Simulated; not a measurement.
Entries from a set of simulations; values are calculated unless marked as measured.

```
LiRe2 in the C11b ordering: coupling and resistivity against added charge
1.0
     3.12322    0.00000    0.00000
     0.00000    3.12322    0.00000
     1.56161    1.56161    4.26383
Li Re
1 2
Direct
  0.00000 0.00000 0.00000
  0.67299 0.67299 0.65403
  0.32701 0.32701 0.34597
# method: DFT PBE, scalar-relativistic, plane waves, PAW; PAW set soft_1
# program: unnamed code
# settings of one run: cutoff 420 eV, 8×8×8 k-mesh, Methfessel-Paxton occupations, smearing width 0.2 eV, 12×12×12 scattering mesh, 2×2×2 q-mesh, PAW set soft 1
# cost: 11 runs, 13 min in all on 4 threads of AMD EPYC 7R43, shared host (the runs of this entry)
# notes: The structure was built from a prototype and need not be the compound’s stable phase. The resistivity is not converged: the component that moves most changes by 21 % between the two finest meshes at 300 K. No spin–orbit coupling, which matters for Re. The structure is a hand-built model. The cell is held at the neutral lattice, and the background stands in for dopants, which would also scatter. With -0.6 electrons a cell a mode turns imaginary on these meshes. In the run quoted no mode is imaginary at the wavevectors of the 2×2×2 mesh; another run of the session found or stopped at an imaginary mode. [rest of the remark cut]
# run: PBE, q 2×2×2, k 8×8×8, scattering 12×12×12
# coupling constant λ: 0.770
# log mean phonon energy ħω_log: 14.5 meV
# states at the Fermi level: 1.10 states/eV/spin/cell
# resistivity at 300 K: 24.9, 24.9, 31.5 μΩ cm (xx, yy, zz)
# Drude plasma energy: 5.51, 5.51, 5.06 eV (xx, yy, zz)
# resistivity times mean free path: 7.85, 7.85, 9.57 × 10⁻¹⁶ Ω m² (xx, yy, zz)
# change between its two finest scattering meshes: λ 13 %, resistivity at 300 K 21 %
# time of that run: 2.3 min
# -0.3 electrons a cell: N(E_F), λ, ρ(300 K): 1.27 states/eV a spin, 1.19, 37.5 μΩ cm
# -0.15 electrons a cell: N(E_F), λ, ρ(300 K): 1.20 states/eV a spin, 0.917, 30.7 μΩ cm
# +0 electrons a cell: N(E_F), λ, ρ(300 K): 1.10 states/eV a spin, 0.770, 27.1 μΩ cm
# +0.15 electrons a cell: N(E_F), λ, ρ(300 K): 1.03 states/eV a spin, 0.692, 25.4 μΩ cm
# +0.3 electrons a cell: N(E_F), λ, ρ(300 K): 1.02 states/eV a spin, 0.674, 23.7 μΩ cm
# +0.6 electrons a cell: N(E_F), λ, ρ(300 K): 0.688 states/eV a spin, 0.396, 14.0 μΩ cm
```

[Logs are printed without paths, hosts, clocks, repeated set-up lines and the standing remarks that a program may print on its own settings, such as how far it seeks lower states.]

[Hosts, paths, dates, database ids (printed as entryN), source tags and the programs' standing remarks are cut or masked in the printed files.]
